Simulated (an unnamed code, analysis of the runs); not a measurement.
# Conductance against length: (C≡C)1 chain with methyl sulfide ends, between Au (111) faces with adatoms, and longer members, part 4 of 5

How fast does the conductance fall as the molecule grows?

unnamed code; DFT PBE, plane waves, PAW; relaxation of a junction, electrodes held but for their tips (the session's first sound run).

So far, conductance of the junction (G₀): step 3 (transmission, 86 atoms, molecule oligoyne 1, methyl sulfide ends, units 1) 0.0289; step 6 (transmission, 88 atoms, molecule oligoyne 2, methyl sulfide ends, units 2) 0.0731.

### Step 8. Relaxation of the scattering region, 90 atoms, molecule oligoyne 3, methyl sulfide ends, units 3

This step: DFT PBE, plane waves, PAW; relaxation of a junction, electrodes held but for their tips (unnamed code).

System of this step: (C≡C)3 chain with methyl sulfide ends, between Au (111) faces with adatoms. The cell holds 90 atoms: 74 Au, 2 S, 8 C and 6 H. Cell: a = 8.825 Å, b = 8.825 Å, c = 33.637 Å, α = 90.0°, β = 90.0°, γ = 60.0°. Electrodes: Au (111) 3x3 face with an adatom; the apex atoms were set 12.357 Å apart; the free molecule is CSC#CC#CC#CSC. Regions: lower lead, 37 atoms (37 Au); bridge, 16 atoms (2 S, 8 C and 6 H); upper lead, 37 atoms (37 Au). The structure is stacked along c, and the current runs across the ab planes.

The bridge and the electrodes' tips relax, while 72 atoms stay at the lead's spacing, so that the ends still repeat as a lead.

The input, input.yaml:

```yaml
crystal:
  lattice:
    - [8.8246926292, 0.0, 0.0]
    - [4.4123463146, 7.6424079975, 0.0]
    - [0.0, 0.0, 33.6366076308]
  atoms:
    - { symbol: Au, position: [0.722222222, 0.722222222, 0.0] }
    - { symbol: Au, position: [0.722222222, 0.055555556, 0.0] }
    - { symbol: Au, position: [0.722222222, 0.388888889, 0.0] }
    - { symbol: Au, position: [0.055555556, 0.722222222, 0.0] }
    - { symbol: Au, position: [0.055555556, 0.055555556, 0.0] }
    - { symbol: Au, position: [0.055555556, 0.388888889, 0.0] }
    - { symbol: Au, position: [0.388888889, 0.722222222, 0.0] }
    - { symbol: Au, position: [0.388888889, 0.055555556, 0.0] }
    - { symbol: Au, position: [0.388888889, 0.388888889, 0.0] }
    - { symbol: Au, position: [0.833333333, 0.833333333, 0.071403667] }
    - { symbol: Au, position: [0.833333333, 0.166666667, 0.071403667] }
    - { symbol: Au, position: [0.833333333, 0.5, 0.071403667] }
    - { symbol: Au, position: [0.166666667, 0.833333333, 0.071403667] }
    - { symbol: Au, position: [0.166666667, 0.166666667, 0.071403667] }
    - { symbol: Au, position: [0.166666667, 0.5, 0.071403667] }
    - { symbol: Au, position: [0.5, 0.833333333, 0.071403667] }
    - { symbol: Au, position: [0.5, 0.166666667, 0.071403667] }
    - { symbol: Au, position: [0.5, 0.5, 0.071403667] }
    - { symbol: Au, position: [0.944444444, 0.944444444, 0.142807333] }
    - { symbol: Au, position: [0.944444444, 0.277777778, 0.142807333] }
    - { symbol: Au, position: [0.944444444, 0.611111111, 0.142807333] }
    - { symbol: Au, position: [0.277777778, 0.944444444, 0.142807333] }
    - { symbol: Au, position: [0.277777778, 0.277777778, 0.142807333] }
    - { symbol: Au, position: [0.277777778, 0.611111111, 0.142807333] }
    - { symbol: Au, position: [0.611111111, 0.944444444, 0.142807333] }
    - { symbol: Au, position: [0.611111111, 0.277777778, 0.142807333] }
    - { symbol: Au, position: [0.611111111, 0.611111111, 0.142807333] }
    - { symbol: Au, position: [0.055555556, 0.055555556, 0.214211] }
    - { symbol: Au, position: [0.055555556, 0.388888889, 0.214211] }
    - { symbol: Au, position: [0.055555556, 0.722222222, 0.214211] }
    - { symbol: Au, position: [0.388888889, 0.055555556, 0.214211] }
    - { symbol: Au, position: [0.388888889, 0.388888889, 0.214211] }
    - { symbol: Au, position: [0.388888889, 0.722222222, 0.214211] }
    - { symbol: Au, position: [0.722222222, 0.055555556, 0.214211] }
    - { symbol: Au, position: [0.722222222, 0.388888889, 0.214211] }
    - { symbol: Au, position: [0.722222222, 0.722222222, 0.214211] }
    - { symbol: Au, position: [0.5, 0.5, 0.28061641] }
    - { symbol: S, position: [0.254397522, 0.628188738, 0.325533878] }
    - { symbol: C, position: [0.158425705, 0.489023466, 0.324949326] }
    - { symbol: C, position: [0.336878403, 0.584939478, 0.372191495] }
    - { symbol: C, position: [0.395532354, 0.554482426, 0.405286208] }
    - { symbol: C, position: [0.470708302, 0.515282668, 0.447749603] }
    - { symbol: C, position: [0.529292531, 0.484714628, 0.480846772] }
    - { symbol: C, position: [0.604468395, 0.445514942, 0.523310174] }
    - { symbol: C, position: [0.663122204, 0.415058009, 0.5564049] }
    - { symbol: S, position: [0.745602748, 0.371808973, 0.603062549] }
    - { symbol: C, position: [0.841576186, 0.510972807, 0.60364698] }
    - { symbol: H, position: [0.058535484, 0.528637486, 0.3480767] }
    - { symbol: H, position: [0.258846418, 0.352281605, 0.329571117] }
    - { symbol: H, position: [0.096757688, 0.500132308, 0.296081212] }
    - { symbol: H, position: [0.941466385, 0.471358158, 0.580519582] }
    - { symbol: H, position: [0.741156298, 0.647714951, 0.599025176] }
    - { symbol: H, position: [0.903244489, 0.499863659, 0.632515072] }
    - { symbol: Au, position: [0.5, 0.5, 0.647979923] }
    - { symbol: Au, position: [0.277777778, 0.277777778, 0.714385333] }
    - { symbol: Au, position: [0.277777778, 0.611111111, 0.714385333] }
    - { symbol: Au, position: [0.277777778, 0.944444444, 0.714385333] }
    - { symbol: Au, position: [0.611111111, 0.277777778, 0.714385333] }
    - { symbol: Au, position: [0.611111111, 0.611111111, 0.714385333] }
    - { symbol: Au, position: [0.611111111, 0.944444444, 0.714385333] }
    - { symbol: Au, position: [0.944444444, 0.277777778, 0.714385333] }
    - { symbol: Au, position: [0.944444444, 0.611111111, 0.714385333] }
    - { symbol: Au, position: [0.944444444, 0.944444444, 0.714385333] }
    - { symbol: Au, position: [0.388888889, 0.388888889, 0.785789] }
    - { symbol: Au, position: [0.388888889, 0.722222222, 0.785789] }
    - { symbol: Au, position: [0.388888889, 0.055555556, 0.785789] }
    - { symbol: Au, position: [0.722222222, 0.388888889, 0.785789] }
    - { symbol: Au, position: [0.722222222, 0.722222222, 0.785789] }
    - { symbol: Au, position: [0.722222222, 0.055555556, 0.785789] }
    - { symbol: Au, position: [0.055555556, 0.388888889, 0.785789] }
    - { symbol: Au, position: [0.055555556, 0.722222222, 0.785789] }
    - { symbol: Au, position: [0.055555556, 0.055555556, 0.785789] }
    - { symbol: Au, position: [0.5, 0.5, 0.857192667] }
    - { symbol: Au, position: [0.5, 0.833333333, 0.857192667] }
    - { symbol: Au, position: [0.5, 0.166666667, 0.857192667] }
    - { symbol: Au, position: [0.833333333, 0.5, 0.857192667] }
    - { symbol: Au, position: [0.833333333, 0.833333333, 0.857192667] }
    - { symbol: Au, position: [0.833333333, 0.166666667, 0.857192667] }
    - { symbol: Au, position: [0.166666667, 0.5, 0.857192667] }
    - { symbol: Au, position: [0.166666667, 0.833333333, 0.857192667] }
    - { symbol: Au, position: [0.166666667, 0.166666667, 0.857192667] }
    - { symbol: Au, position: [0.611111111, 0.611111111, 0.928596333] }
    - { symbol: Au, position: [0.611111111, 0.944444444, 0.928596333] }
    - { symbol: Au, position: [0.611111111, 0.277777778, 0.928596333] }
    - { symbol: Au, position: [0.944444444, 0.611111111, 0.928596333] }
    - { symbol: Au, position: [0.944444444, 0.944444444, 0.928596333] }
    - { symbol: Au, position: [0.944444444, 0.277777778, 0.928596333] }
    - { symbol: Au, position: [0.277777778, 0.611111111, 0.928596333] }
    - { symbol: Au, position: [0.277777778, 0.944444444, 0.928596333] }
    - { symbol: Au, position: [0.277777778, 0.277777778, 0.928596333] }
kpoints:
  mp_grid: { grid: [2, 2, 1] }
scf:
  occupations: { method: fermi_dirac, width: 0.1 }
hamiltonian:
  xc: pbe
relax:
  constraints:
    - { sites: [0, 1, 2, 3, 4, 5, 6, 7, 8, 9, 10, 11, 12, 13, 14, 15, 16, 17, 18, 19, 20, 21, 22, 23, 24, 25, 26, 27, 28, 29, 30, 31, 32, 33, 34, 35, 54, 55, 56, 57, 58, 59, 60, 61, 62, 63, 64, 65, 66, 67, 68, 69, 70, 71, 72, 73, 74, 75, 76, 77, 78, 79, 80, 81, 82, 83, 84, 85, 86, 87, 88, 89] }
  f_tol: 0.05
  max_steps: 35
```

Launch:

```
$ dft run input.yaml --threads 16 --pin off --max-ram 61440MiB --backend cuda --events-out ev --progress --plain --runs-dir out --max-vram 78GiB
```

Numbers of over 12 decimals in the logs are rounded to 6 here.

Output:

```text
Warning: the atoms were moved onto the symmetric positions of the space group found under crystal.symmetry.tolerance 1.0e-5 (fractional; no operation is sought that the atoms, as they stand in a round, miss by more than twice it, and no atom is moved by as much as it), and the run uses the moved positions. Before a round's move an operation carried an atom to 2.91e-5 Å from where it should land, the largest such dist [...]
[...]
SCF 1 converged in 7 iterations: F = -976941.615113 eV  dr2 = 5.35e-5
[...]
- { symbol: H, position: [0.933988, 0.468272, 0.582360] }
    - { symbol: H, position: [0.730154, 0.657476, 0.597731] }
    - { symbol: H, position: [0.873306, 0.502220, 0.634240] }
    - { symbol: Au, position: [0.493680, 0.504573, 0.650045] }
    - { symbol: Au, position: [0.277778, 0.277777778, 0.714385] }
[...]
- { symbol: Au, position: [0.944444, 0.277777778, 0.928596] }
    - { symbol: Au, position: [0.277778, 0.611111111, 0.928596] }
    - { symbol: Au, position: [0.277778, 0.944444, 0.928596] }
    - { symbol: Au, position: [0.277778, 0.277777778, 0.928596] }
[key lines of the parts left out:]
SCF converged after 7 iterations
```

Run time: 13 s. Hardware: 1 × NVIDIA GB200 with 16 threads of Arm Neoverse V2, shared host; peak memory 1.9 GiB; 41 s of CPU time.

Step by step:

| step | energy less that of the first step (eV) | largest force component (eV/Å) |
| --- | --- | --- |
| 1 | 0.0000 | 7.0123 |
| 2 | -1.3484 | 3.5171 |
| 3 | -1.5402 | 2.0004 |
| 4 | -1.6394 | 0.2810 |
| 5 | -1.6456 | 0.1876 |
| 6 | -1.6483 | 0.0690 |
| 7 | -1.6507 | 0.0476 |

The atoms that moved most (Å):

| atom | dx | dy | dz | length |
| --- | --- | --- | --- | --- |
| H53 | -0.254 | 0.018 | 0.058 | 0.261 |
| H50 | 0.254 | -0.018 | -0.058 | 0.261 |
| S46 | -0.163 | 0.129 | -0.124 | 0.242 |
| S38 | 0.163 | -0.129 | 0.124 | 0.242 |
| C44 | -0.095 | 0.105 | -0.151 | 0.207 |
| C41 | 0.095 | -0.105 | 0.151 | 0.207 |
| C45 | -0.089 | 0.141 | -0.110 | 0.200 |
| C40 | 0.089 | -0.141 | 0.110 | 0.200 |

The largest force component on a free atom ends at 0.048 eV/Å, under the limit of 0.05. The apex atoms end 12.50 Å apart, and their nearest bridge atoms lie at 2.42 Å (Au–S) and 2.42 Å (Au–S).

### Step 9. Transmission between the leads, 90 atoms, molecule oligoyne 3, methyl sulfide ends, units 3

This step: DFT PBE, plane waves, PAW; transmission of a junction between electrodes (unnamed code).

The transmission is computed for this geometry in the same way.

The input, input.yaml:

```yaml
crystal:
  lattice:
    - [8.8246926292, 0.0, 0.0]
    - [4.4123463146, 7.6424079975, 0.0]
    - [0.0, 0.0, 33.6366076308]
  atoms:
    - { symbol: Au, position: [0.722222222, 0.722222222, 1.0e-09] }
    - { symbol: Au, position: [0.722222222, 0.055555556, 1.0e-09] }
    - { symbol: Au, position: [0.722222222, 0.388888889, 1.0e-09] }
    - { symbol: Au, position: [0.055555556, 0.722222222, 1.0e-09] }
    - { symbol: Au, position: [0.055555556, 0.055555556, 1.0e-09] }
    - { symbol: Au, position: [0.055555556, 0.388888889, 1.0e-09] }
    - { symbol: Au, position: [0.388888889, 0.722222222, 1.0e-09] }
    - { symbol: Au, position: [0.388888889, 0.055555556, 1.0e-09] }
    - { symbol: Au, position: [0.388888889, 0.388888889, 1.0e-09] }
    - { symbol: Au, position: [0.833333333, 0.833333333, 0.0714036675] }
    - { symbol: Au, position: [0.833333333, 0.166666667, 0.0714036675] }
    - { symbol: Au, position: [0.833333333, 0.5, 0.0714036675] }
    - { symbol: Au, position: [0.166666667, 0.833333333, 0.0714036675] }
    - { symbol: Au, position: [0.166666667, 0.166666667, 0.0714036675] }
    - { symbol: Au, position: [0.166666667, 0.5, 0.0714036675] }
    - { symbol: Au, position: [0.5, 0.833333333, 0.0714036675] }
    - { symbol: Au, position: [0.5, 0.166666667, 0.0714036675] }
    - { symbol: Au, position: [0.5, 0.5, 0.0714036675] }
    - { symbol: Au, position: [0.944444444, 0.944444444, 0.142807334] }
    - { symbol: Au, position: [0.944444444, 0.277777778, 0.142807334] }
    - { symbol: Au, position: [0.944444444, 0.611111111, 0.142807334] }
    - { symbol: Au, position: [0.277777778, 0.944444444, 0.142807334] }
    - { symbol: Au, position: [0.277777778, 0.277777778, 0.142807334] }
    - { symbol: Au, position: [0.277777778, 0.611111111, 0.142807334] }
    - { symbol: Au, position: [0.611111111, 0.944444444, 0.142807334] }
    - { symbol: Au, position: [0.611111111, 0.277777778, 0.142807334] }
    - { symbol: Au, position: [0.611111111, 0.611111111, 0.142807334] }
    - { symbol: Au, position: [0.055555556, 0.055555556, 0.214211001] }
    - { symbol: Au, position: [0.055555556, 0.388888889, 0.214211001] }
    - { symbol: Au, position: [0.055555556, 0.722222222, 0.214211001] }
    - { symbol: Au, position: [0.388888889, 0.055555556, 0.214211001] }
    - { symbol: Au, position: [0.388888889, 0.388888889, 0.214211001] }
    - { symbol: Au, position: [0.388888889, 0.722222222, 0.214211001] }
    - { symbol: Au, position: [0.722222222, 0.055555556, 0.214211001] }
    - { symbol: Au, position: [0.722222222, 0.388888889, 0.214211001] }
    - { symbol: Au, position: [0.722222222, 0.722222222, 0.214211001] }
    - { symbol: Au, position: [0.506320499, 0.4954266069, 0.2785511479] }
    - { symbol: S, position: [0.2813132422, 0.6113112868, 0.3292180648] }
    - { symbol: C, position: [0.1747936245, 0.4799050229, 0.3250771296] }
    - { symbol: C, position: [0.3561878729, 0.5665254402, 0.3754745026] }
    - { symbol: C, position: [0.4132009708, 0.5407309553, 0.4097611115] }
    - { symbol: C, position: [0.4726871379, 0.5130607294, 0.4469860104] }
    - { symbol: C, position: [0.5273128621, 0.4869392706, 0.4816103246] }
    - { symbol: C, position: [0.5867990292, 0.4592690447, 0.5188352235] }
    - { symbol: C, position: [0.6438121271, 0.4334745598, 0.5531218324] }
    - { symbol: S, position: [0.7186867578, 0.3886887132, 0.5993782702] }
    - { symbol: C, position: [0.8252063755, 0.5200949771, 0.6035192054] }
    - { symbol: H, position: [0.0660124589, 0.5317278877, 0.3462360129] }
    - { symbol: H, position: [0.2698459927, 0.3425238667, 0.3308654124] }
    - { symbol: H, position: [0.1266938983, 0.4977797179, 0.2943562014] }
    - { symbol: H, position: [0.9339875411, 0.4682721123, 0.5823603221] }
    - { symbol: H, position: [0.7301540073, 0.6574761333, 0.5977309226] }
    - { symbol: H, position: [0.8733061017, 0.5022202821, 0.6342401336] }
    - { symbol: Au, position: [0.493679501, 0.5045733931, 0.6500451871] }
    - { symbol: Au, position: [0.277777778, 0.277777778, 0.714385334] }
    - { symbol: Au, position: [0.277777778, 0.611111111, 0.714385334] }
    - { symbol: Au, position: [0.277777778, 0.944444444, 0.714385334] }
    - { symbol: Au, position: [0.611111111, 0.277777778, 0.714385334] }
    - { symbol: Au, position: [0.611111111, 0.611111111, 0.714385334] }
    - { symbol: Au, position: [0.611111111, 0.944444444, 0.714385334] }
    - { symbol: Au, position: [0.944444444, 0.277777778, 0.714385334] }
    - { symbol: Au, position: [0.944444444, 0.611111111, 0.714385334] }
    - { symbol: Au, position: [0.944444444, 0.944444444, 0.714385334] }
    - { symbol: Au, position: [0.388888889, 0.388888889, 0.785789001] }
    - { symbol: Au, position: [0.388888889, 0.722222222, 0.785789001] }
    - { symbol: Au, position: [0.388888889, 0.055555556, 0.785789001] }
    - { symbol: Au, position: [0.722222222, 0.388888889, 0.785789001] }
    - { symbol: Au, position: [0.722222222, 0.722222222, 0.785789001] }
    - { symbol: Au, position: [0.722222222, 0.055555556, 0.785789001] }
    - { symbol: Au, position: [0.055555556, 0.388888889, 0.785789001] }
    - { symbol: Au, position: [0.055555556, 0.722222222, 0.785789001] }
    - { symbol: Au, position: [0.055555556, 0.055555556, 0.785789001] }
    - { symbol: Au, position: [0.5, 0.5, 0.8571926675] }
    - { symbol: Au, position: [0.5, 0.833333333, 0.8571926675] }
    - { symbol: Au, position: [0.5, 0.166666667, 0.8571926675] }
    - { symbol: Au, position: [0.833333333, 0.5, 0.8571926675] }
    - { symbol: Au, position: [0.833333333, 0.833333333, 0.8571926675] }
    - { symbol: Au, position: [0.833333333, 0.166666667, 0.8571926675] }
    - { symbol: Au, position: [0.166666667, 0.5, 0.8571926675] }
    - { symbol: Au, position: [0.166666667, 0.833333333, 0.8571926675] }
    - { symbol: Au, position: [0.166666667, 0.166666667, 0.8571926675] }
    - { symbol: Au, position: [0.611111111, 0.611111111, 0.928596334] }
    - { symbol: Au, position: [0.611111111, 0.944444444, 0.928596334] }
    - { symbol: Au, position: [0.611111111, 0.277777778, 0.928596334] }
    - { symbol: Au, position: [0.944444444, 0.611111111, 0.928596334] }
    - { symbol: Au, position: [0.944444444, 0.944444444, 0.928596334] }
    - { symbol: Au, position: [0.944444444, 0.277777778, 0.928596334] }
    - { symbol: Au, position: [0.277777778, 0.611111111, 0.928596334] }
    - { symbol: Au, position: [0.277777778, 0.944444444, 0.928596334] }
    - { symbol: Au, position: [0.277777778, 0.277777778, 0.928596334] }
kpoints:
  mp_grid: { grid: [4, 4, 1] }
scf:
  occupations: { method: fermi_dirac, width: 0.1 }
hamiltonian:
  xc: pbe
output:
  transmission: { leads: [[81, 0]], e_range: [-0.7, 0.7], de: 0.035, kmesh: [4, 4] }
  dos: { projected: true, e_range: [-5, 4] }
  write_potential: true
  write_density: true
  volumetric_format: npy
```

Output:

```text
[...]
Crystal: 90 atoms, lattice volume = 2268.517 Å³
Basis set: ecut = 420 eV, 44399 PW (Γ)
Bands: 874, of which v1, the nominal top of the filled ones, is band 728 counted from 1 (727 counted from 0)
Symmetry: 2 space group operations
[...]
k-points: 10 of 16
[...]
transmission: 510 of 510 steps passed
[...]
SCF converged after 9 iterations
[...]
--- Transmission ---
  basis      : 595 plane waves across, 51 finite elements along
  points     : 10, standing for a mesh of 4 x 4
  on the GPU : 10 of these points
[...]
filled         : 0.5 meV under the level at which it is neutral
    channels       : 7.687500e0 a spin
[...]
junction   : crystal 0 to crystal 0, -0.50 to 30.73 Å
    transmission   : 9.097823e-2 a spin
[...]
resistance     : 9.3712e-2 Ω µm² beyond half of each lead's own
```

The job ended after 3.2 min (1 × NVIDIA GB200 with 16 threads; peak memory 19 GiB).

Table of transmission, one spin by energy, zero at the Fermi level:

| energy (eV) | transmission, one spin |
| --- | --- |
| -0.700 | 0.122 |
| -0.665 | 0.120 |
| -0.595 | 0.122 |
| -0.560 | 0.126 |
| -0.525 | 0.13 |
| -0.490 | 0.130 |
| -0.455 | 0.122 |
| -0.420 | 0.109 |
| -0.350 | 0.0884 |
| -0.315 | 0.0855 |
| -0.280 | 0.0841 |
| -0.210 | 0.0838 |
| -0.175 | 0.0841 |
| -0.105 | 0.0855 |
| -0.070 | 0.0868 |
| -0.035 | 0.0886 |
| 0.000 | 0.0910 |
| 0.035 | 0.0942 |
| 0.070 | 0.0989 |
| 0.105 | 0.104 |
| 0.175 | 0.128 |
| 0.210 | 0.181 |
| 0.280 | 0.0939 |
| 0.315 | 0.0763 |
| 0.350 | 0.0713 |
| 0.420 | 0.0731 |
| 0.455 | 0.0771 |
| 0.490 | 0.0825 |
| 0.560 | 0.0999 |
| 0.595 | 0.113 |
| 0.665 | 0.157 |
| 0.700 | 0.195 |

The conductance is 0.0918 G₀. The conductance is 1.3 times that of the last run that gave one. The lead's Hamiltonian steps by 27.6 meV, which the program calls too much for a lead. The largest term of the program's error estimate is 57 %, from the k-mesh.

### Step 10. Conductance and thermopower from T(E), 90 atoms

This step: Landauer integrals over the computed T(E), interpolated linearly between its energies (analysis of the runs above).

The thermopower is -7.37 μV/K. The Lorenz ratio is 1.03, where the Wiedemann-Franz law gives 1. These values rest on a semilocal level alignment and on the mesh across the current. Moving the level by up to 0.1 eV either way gives -17 to -3.0 μV/K.

[end of part 4 of 5]

[Logs are printed without paths, hosts, clocks, repeated set-up lines and the standing remarks that a program may print on its own settings, such as how far it seeks lower states.]

[Hosts, paths, dates, database ids (printed as entryN), source tags and the programs' standing remarks are cut or masked in the printed files.]
